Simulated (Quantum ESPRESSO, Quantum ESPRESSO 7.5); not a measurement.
## BaO, rock salt type, strained in the (001) plane: a series in biaxial strain in the plane

What law, if any, do the results for BaO, rock salt type, strained in the (001) plane follow against biaxial strain in the plane?

Method: plane-wave DFT, PBE, PseudoDojo norm-conserving pseudopotentials, in Quantum ESPRESSO 7.5.

**1. The structure**

Symmetry: Fm-3m, No. 225, cubic system. Conventional cell: a = 5.610 Å, b = 5.610 Å, c = 5.610 Å, α = 90.00°, β = 90.00°, γ = 90.00°. Ba has 6 O at 2.81 Å nearest. O has 6 Ba at 2.81 Å nearest. Farther neighbours and most contacts between anions are not listed.

Set-up: The cubic cell is relaxed first; each member is held at its strain in the plane while the axis along [001] relaxes. pwcond (ikind = 0) gives the complex bands along [001] at three points across. Fixed occupations.

Members -2, -1, 0, 1 and 2 took the same steps and show in the table alone.

**2. Relaxing cell and ions of the reference**

The bulk crystal is relaxed in cell and atoms; the members are built on its lattice constants.

ref.vc.in

```
&control
  prefix = 'ref.vc'
  outdir = './out'
  pseudo_dir = './pseudo'
  nstep = 40
  forc_conv_thr = 0.001
  calculation = 'vc-relax'
/
&system
  ibrav = 0
  nat = 4
  ntyp = 2
  ecutwfc = 90
  ecutrho = 360
  occupations = 'fixed'
/
&electrons
  conv_thr = 1e-10
  mixing_beta = 0.6
  electron_maxstep = 120
/
&ions
/
&cell
  press_conv_thr = 0.2
/
ATOMIC_SPECIES
  Ba  137.3270  Ba.dojo-sr-pbe-0.4.1-standard.upf
  O   15.9990  O.dojo-sr-pbe-0.4.1-standard.upf
CELL_PARAMETERS angstrom
  3.96686904245653 0.00000000000000 0.00000000000000
  0.00000000000000 3.96686904245653 0.00000000000000
  0.00000000000000 0.00000000000000 5.61000000000000
ATOMIC_POSITIONS crystal
  Ba  0.000000000000 0.000000000000 0.000000000000
  O   0.500000000000 0.500000000000 0.000000000000
  Ba  0.500000000000 0.500000000000 0.500000000000
  O   0.000000000000 0.000000000000 0.500000000000
K_POINTS automatic
  6 6 6 0 0 0
```

Launch:

```sh
> OMP_NUM_THREADS=1 mpirun -n 4 pw.x -nk 4 -in ref.vc.in > ref.vc.out
```

Output:

```text
Program PWSCF v.7.5 starts
[citation notice left out]

     Parallel version (MPI & OpenMP), running on       4 processor cores
     Number of MPI processes:                 4
     Threads/MPI process:                     1

     MPI processes distributed on     1 nodes
[...]
Current dimensions of program PWSCF are:
     Max number of different atomic species (ntypx) = 10
     Max number of k-points (npk) =  40000
     Max angular momentum in pseudopotentials (lmaxx) =  4
     Found identity + ( -0.5000 -0.5000 -0.5000) symmetry
     This is a supercell, fractional translations are disabled
     Message from routine setup:
     using ibrav=0 with symmetry is DISCOURAGED, use correct ibrav instead

     K-points division:     npool     =       4
     Subspace diagonalization in iterative solution of the eigenvalue problem:
     a serial algorithm will be used

     G-vector sticks info
     --------------------
     sticks:   dense  smooth     PW     G-vecs:    dense   smooth      PW
     Sum        1609    1609    465                68577    68577   10499

     Using Slab Decomposition

     bravais-lattice index     =            0
     lattice parameter (alat)  =       7.4963  a.u.
     unit-cell volume          =     595.7378 (a.u.)^3
     number of atoms/cell      =            4
     number of atomic types    =            2
     number of electrons       =        32.00
     number of Kohn-Sham states=           16
     kinetic-energy cutoff     =      90.0000  Ry
     charge density cutoff     =     360.0000  Ry
     scf convergence threshold =      1.0E-10
     mixing beta               =       0.6000
     number of iterations used =            8  plain     mixing
     energy convergence thresh.=      1.0E-04
     force convergence thresh. =      1.0E-03
     press convergence thresh. =      2.0E-01
     Exchange-correlation= PBE
                           (   1   4   3   4   0   0   0)
     nstep                     =           40

     celldm(1)=   7.496296  celldm(2)=   0.000000  celldm(3)=   0.000000
     celldm(4)=   0.000000  celldm(5)=   0.000000  celldm(6)=   0.000000

     crystal axes: (cart. coord. in units of alat)
               a(1) = (   1.000000   0.000000   0.000000 )
               a(2) = (   0.000000   1.000000   0.000000 )
               a(3) = (   0.000000   0.000000   1.414214 )

     reciprocal axes: (cart. coord. in units 2 pi/alat)
               b(1) = (  1.000000  0.000000  0.000000 )
               b(2) = (  0.000000  1.000000  0.000000 )
               b(3) = (  0.000000  0.000000  0.707107 )

     PseudoPot. # 1 for Ba read from file:
     ./pseudo/Ba.dojo-sr-pbe-0.4.1-standard.upf
     Pseudo is Norm-conserving + core correction, Zval = 10.0
     Generated using ONCVPSP code by D. R. Hamann
     Using radial grid of 1958 points,  6 beta functions with:
                l(1) =   0
                l(2) =   0
                l(3) =   1
                l(4) =   1
                l(5) =   2
                l(6) =   2

     PseudoPot. # 2 for O  read from file:
     ./pseudo/O.dojo-sr-pbe-0.4.1-standard.upf
     Pseudo is Norm-conserving + core correction, Zval =  6.0
     Generated using ONCVPSP code by D. R. Hamann
     Using radial grid of  936 points,  5 beta functions with:
                l(1) =   0
                l(2) =   0
                l(3) =   1
                l(4) =   1
                l(5) =   2

     atomic species   valence    mass     pseudopotential
     Ba               10.00   137.32700     Ba( 1.00)
     O                 6.00    15.99900     O ( 1.00)

     16 Sym. Ops., with inversion, found

   Cartesian axes

     site n.     atom                  positions (alat units)
         1        Ba     tau(   1) = (   0.0000000   0.0000000   0.0000000  )
         2        O      tau(   2) = (   0.5000000   0.5000000   0.0000000  )
         3        Ba     tau(   3) = (   0.5000000   0.5000000   0.7071068  )
         4        O      tau(   4) = (   0.0000000   0.0000000   0.7071068  )

     number of k points=    40
                       cart. coord. in units 2pi/alat
        k(    1) = (   0.0000000   0.0000000   0.0000000), wk =   0.0092593
        k(    2) = (   0.0000000   0.0000000   0.1178511), wk =   0.0185185
        k(    3) = (   0.0000000   0.0000000   0.2357023), wk =   0.0185185
        k(    4) = (   0.0000000   0.0000000  -0.3535534), wk =   0.0092593
        k(    5) = (   0.0000000   0.1666667   0.0000000), wk =   0.0370370
        k(    6) = (   0.0000000   0.1666667   0.1178511), wk =   0.0740741
        k(    7) = (   0.0000000   0.1666667   0.2357023), wk =   0.0740741
        k(    8) = (   0.0000000   0.1666667  -0.3535534), wk =   0.0370370
        k(    9) = (   0.0000000   0.3333333   0.0000000), wk =   0.0370370
        k(   10) = (   0.0000000   0.3333333   0.1178511), wk =   0.0740741
[...]
k(   40) = (  -0.5000000  -0.5000000  -0.3535534), wk =   0.0092593

     Dense  grid:    68577 G-vectors     FFT dimensions: (  45,  45,  72)

     Estimated max dynamical RAM per process >      86.36 MB

     Estimated total dynamical RAM >     295.20 MB

     Initial potential from superposition of free atoms

     starting charge      31.9669, renormalised to      32.0000
     Starting wfcs are   18 randomized atomic wfcs

     total cpu time spent up to now is        1.5 secs

     per-process dynamical memory:    64.6 Mb

     Self-consistent Calculation

     iteration #  1     ecut=    90.00 Ry     beta= 0.60
     Davidson diagonalization with overlap
     ethr =  1.00E-02,  avg # of iterations =  1.9

     total cpu time spent up to now is        3.4 secs

     total energy              =    -178.09157484 Ry
     estimated scf accuracy    <       1.64118137 Ry

     iteration #  2     ecut=    90.00 Ry     beta= 0.60
[...]
total energy              =    -178.20282629 Ry
     estimated scf accuracy    <       4.29655285 Ry

     iteration #  3     ecut=    90.00 Ry     beta= 0.60
[...]
total energy              =    -178.91393969 Ry
     estimated scf accuracy    <       0.01800186 Ry

     iteration #  4     ecut=    90.00 Ry     beta= 0.60
[...]
total energy              =    -178.92095076 Ry
     estimated scf accuracy    <       0.01500120 Ry

     iteration #  5     ecut=    90.00 Ry     beta= 0.60
[...]
total energy              =    -178.92073187 Ry
[...]
enthalpy           new  =    -178.9213731895 Ry

     CASE: enthalpy          _new < enthalpy          _old

     new trust radius        =       0.0085162947 bohr
     new conv_thr            =            1.0E-12 Ry

     new unit-cell volume =    590.55467 a.u.^3 (    87.51117 Ang^3 )
     density =      5.81877 g/cm^3

CELL_PARAMETERS (angstrom)
   3.955332498   0.000000000   0.000000000
   0.000000000   3.955332498   0.000000000
   0.000000000   0.000000000   5.593678600

ATOMIC_POSITIONS (crystal)
Ba               0.0000000000        0.0000000000        0.0000000000
O                0.5000000000        0.5000000000        0.0000000000
Ba               0.5000000000        0.5000000000        0.5000000000
O                0.0000000000        0.0000000000        0.5000000000

[...]
NEW-OLD atomic charge density approx. for the potential
     New effective cutoffs (rho, wfc):  361.80   90.51

     total cpu time spent up to now is       60.3 secs

     per-process dynamical memory:    70.3 Mb

     Self-consistent Calculation

     iteration #  1     ecut=    90.00 Ry     beta= 0.60
     Davidson diagonalization with overlap
     ethr =  1.00E-06,  avg # of iterations =  3.0

     Threshold (ethr) on eigenvalues was too large:
     Diagonalizing with lowered threshold

     Davidson diagonalization with overlap
     ethr =  7.26E-10,  avg # of iterations =  5.9

     total cpu time spent up to now is       66.4 secs

     total energy              =    -178.92143185 Ry
     estimated scf accuracy    <       0.00000077 Ry

[...]
iteration # 13     ecut=    90.00 Ry     beta= 0.60
[...]
End of self-consistent calculation

[...]
highest occupied level (ev):     8.2736

!    total energy              =    -178.92143215 Ry
     estimated scf accuracy    <          3.4E-13 Ry

     The total energy is the sum of the following terms:
     one-electron contribution =     -22.08118322 Ry
     hartree contribution      =      29.50912466 Ry
     xc contribution           =     -43.63007810 Ry
     ewald contribution        =    -142.71929548 Ry

     convergence has been achieved in  13 iterations

     Forces acting on atoms (cartesian axes, Ry/au):

     atom    1 type  1   force =     0.00000000    0.00000000    0.00000000
     atom    2 type  2   force =     0.00000000    0.00000000    0.00000000
     atom    3 type  1   force =     0.00000000    0.00000000    0.00000000
     atom    4 type  2   force =     0.00000000    0.00000000    0.00000000

     Total force =     0.000000     Total SCF correction =     0.000000

     Computing stress (Cartesian axis) and pressure

          total   stress  (Ry/bohr**3)                   (kbar)     P=       -1.02
  -0.00000692   0.00000000   0.00000000           -1.02        0.00        0.00
   0.00000000  -0.00000692   0.00000000            0.00       -1.02        0.00
   0.00000000   0.00000000  -0.00000693            0.00        0.00       -1.02

     Energy error            =      5.9E-05 Ry
     Gradient error          =      0.0E+00 Ry/Bohr
     Cell gradient error     =      1.0E+00 kbar

     number of scf cycles    =   3
     number of bfgs steps    =   2

     enthalpy           old  =    -178.9213731895 Ry
     enthalpy           new  =    -178.9214321486 Ry

     CASE: enthalpy          _new < enthalpy          _old

     new trust radius        =       0.0024432048 bohr
     new conv_thr            =            1.0E-12 Ry

     new unit-cell volume =    589.66505 a.u.^3 (    87.37935 Ang^3 )
     density =      5.82755 g/cm^3

CELL_PARAMETERS (angstrom)
   3.953345995   0.000000000   0.000000000
   0.000000000   3.953345995   0.000000000
   0.000000000   0.000000000   5.590866717

ATOMIC_POSITIONS (crystal)
Ba               0.0000000000        0.0000000000        0.0000000000
O                0.5000000000        0.5000000000        0.0000000000
Ba               0.5000000000        0.5000000000        0.5000000000
O                0.0000000000        0.0000000000        0.5000000000

[...]
NEW-OLD atomic charge density approx. for the potential
     New effective cutoffs (rho, wfc):  362.16   90.60

     total cpu time spent up to now is       92.0 secs

     per-process dynamical memory:    70.3 Mb

[...]
!    total energy              =    -178.92143520 Ry
[...]
Total force =     0.000000     Total SCF correction =     0.000000
[...]
Self-consistent Calculation

     iteration #  1     ecut=    90.00 Ry     beta= 0.60
     Davidson diagonalization with overlap
     ethr =  1.00E-06,  avg # of iterations =  8.1

     total cpu time spent up to now is      123.7 secs

     total energy              =    -178.25466737 Ry
     estimated scf accuracy    <       1.43897273 Ry

[...]
iteration # 16     ecut=    90.00 Ry     beta= 0.60
[...]
End of self-consistent calculation

          k = 0.0000 0.0000 0.0000 (  8543 PWs)   bands (ev):

   -17.6108 -17.3245  -6.7423  -6.5956  -3.5184  -2.6949  -2.6949  -2.1624
    -2.1624  -2.1623   7.9879   7.9879   7.9879   8.1559   8.1559   8.2936

          k = 0.0000 0.0000 0.1183 (  8504 PWs)   bands (ev):

   -17.5915 -17.3435  -6.7875  -6.6512  -3.3249  -2.6611  -2.6611  -2.2000
    -2.2000  -2.1384   7.6407   7.9748   7.9748   8.0128   8.1264   8.1264

          k = 0.0000 0.0000 0.2365 (  8480 PWs)   bands (ev):

   -17.5389 -17.3956  -6.8568  -6.7693  -2.8701  -2.5674  -2.5674  -2.3014
    -2.3014  -2.1671   7.1324   7.4382   7.9627   7.9627   8.0567   8.0567

          k = 0.0000 0.0000-0.3548 (  8512 PWs)   bands (ev):

   -17.4671 -17.4671  -6.8569  -6.8569  -2.4363  -2.4363  -2.4363  -2.4363
    -2.4138  -2.4138   7.0422   7.0422   7.9901   7.9901   7.9901   7.9901

          k = 0.0000 0.1672 0.0000 (  8501 PWs)   bands (ev):

   -17.5733 -17.3237  -6.8391  -6.7065  -3.4202  -2.6433  -2.6268  -2.2396
    -2.1782  -2.1592   7.5600   7.7004   7.7688   7.8852   7.9586   8.2305

          k = 0.0000 0.1672 0.1183 (  8510 PWs)   bands (ev):

   -17.5562 -17.3400  -6.8839  -6.7615  -3.2354  -2.6132  -2.5966  -2.2194
    -2.1916  -2.1916   7.4761   7.6867   7.6867   7.7302   7.8520   7.9452

[...]
highest occupied level (ev):     8.2936

!    total energy              =    -178.92143813 Ry
     estimated scf accuracy    <          8.6E-13 Ry

     The total energy is the sum of the following terms:
     one-electron contribution =     -21.97915171 Ry
     hartree contribution      =      29.48183373 Ry
     xc contribution           =     -43.63308847 Ry
     ewald contribution        =    -142.79103168 Ry

     convergence has been achieved in  16 iterations

     Forces acting on atoms (cartesian axes, Ry/au):

     atom    1 type  1   force =     0.00000000    0.00000000    0.00000000
     atom    2 type  2   force =     0.00000000    0.00000000    0.00000000
     atom    3 type  1   force =     0.00000000    0.00000000    0.00000000
     atom    4 type  2   force =     0.00000000    0.00000000    0.00000000

     Total force =     0.000000     Total SCF correction =     0.000000

     Computing stress (Cartesian axis) and pressure

          total   stress  (Ry/bohr**3)                   (kbar)     P=        0.01
   0.00000006   0.00000000   0.00000000            0.01        0.00        0.00
   0.00000000   0.00000006   0.00000000            0.00        0.01        0.00
   0.00000000   0.00000000   0.00000013            0.00        0.00        0.02

[...]
=------------------------------------------------------------------------------=
   JOB DONE.
=------------------------------------------------------------------------------=
```

The job ended after 2.6 min (4 MPI ranks of Arm Neoverse V1, shared host; peak memory 0.45 GiB; 10 min of CPU time).

Relaxation path:

```tsv
step	energy less that of the first step (eV)	largest force (eV/Å)	volume (Å³)
1	0.0000	0.0000	88.28
2	-0.0011	0.0000	87.97
3	-0.0019	0.0000	87.51
4	-0.0019	0.0000	87.38
5	-0.0020	0.0000	87.38
```

```tsv
conventional cell, symmetrised	before	after	change
a (Å)	5.610	5.591	-0.3 %
b (Å)	5.610	5.591	-0.3 %
c (Å)	5.610	5.591	-0.3 %
volume (Å³/atom)	22.07	21.84	-1.0 %
```

Final coordinates:

```xyz
4
Lattice="3.9533 0.0000 0.0000 0.0000 3.9533 0.0000 0.0000 0.0000 5.5909" Properties=species:S:1:pos:R:3 pbc="T T T"
Ba    0.0000    0.0000    0.0000
O     1.9767    1.9767    0.0000
Ba    1.9767    1.9767    2.7954
O     0.0000    0.0000    2.7954
```

 The last row is no step: it is a fresh SCF in the final cell with a new plane-wave basis, -0 meV from the row before.

Numbers from this step:

```
free energy                    : -2434.3502 eV
valence top, on the run's zero : 8.294 eV
```

[end of part 1 of 6]

[Logs are printed without paths, hosts, clocks, repeated set-up lines and the standing remarks that a program may print on its own settings, such as how far it seeks lower states.]

[Hosts, paths, dates, database ids (printed as entryN), source tags and the programs' standing remarks are cut or masked in the printed files.]

[Maps of the electrostatic potential energy from the unnamed code leave out the sawtooth potential of an applied field or a dipole correction, so their vacuum need not be flat; planar profiles and work functions include it.]
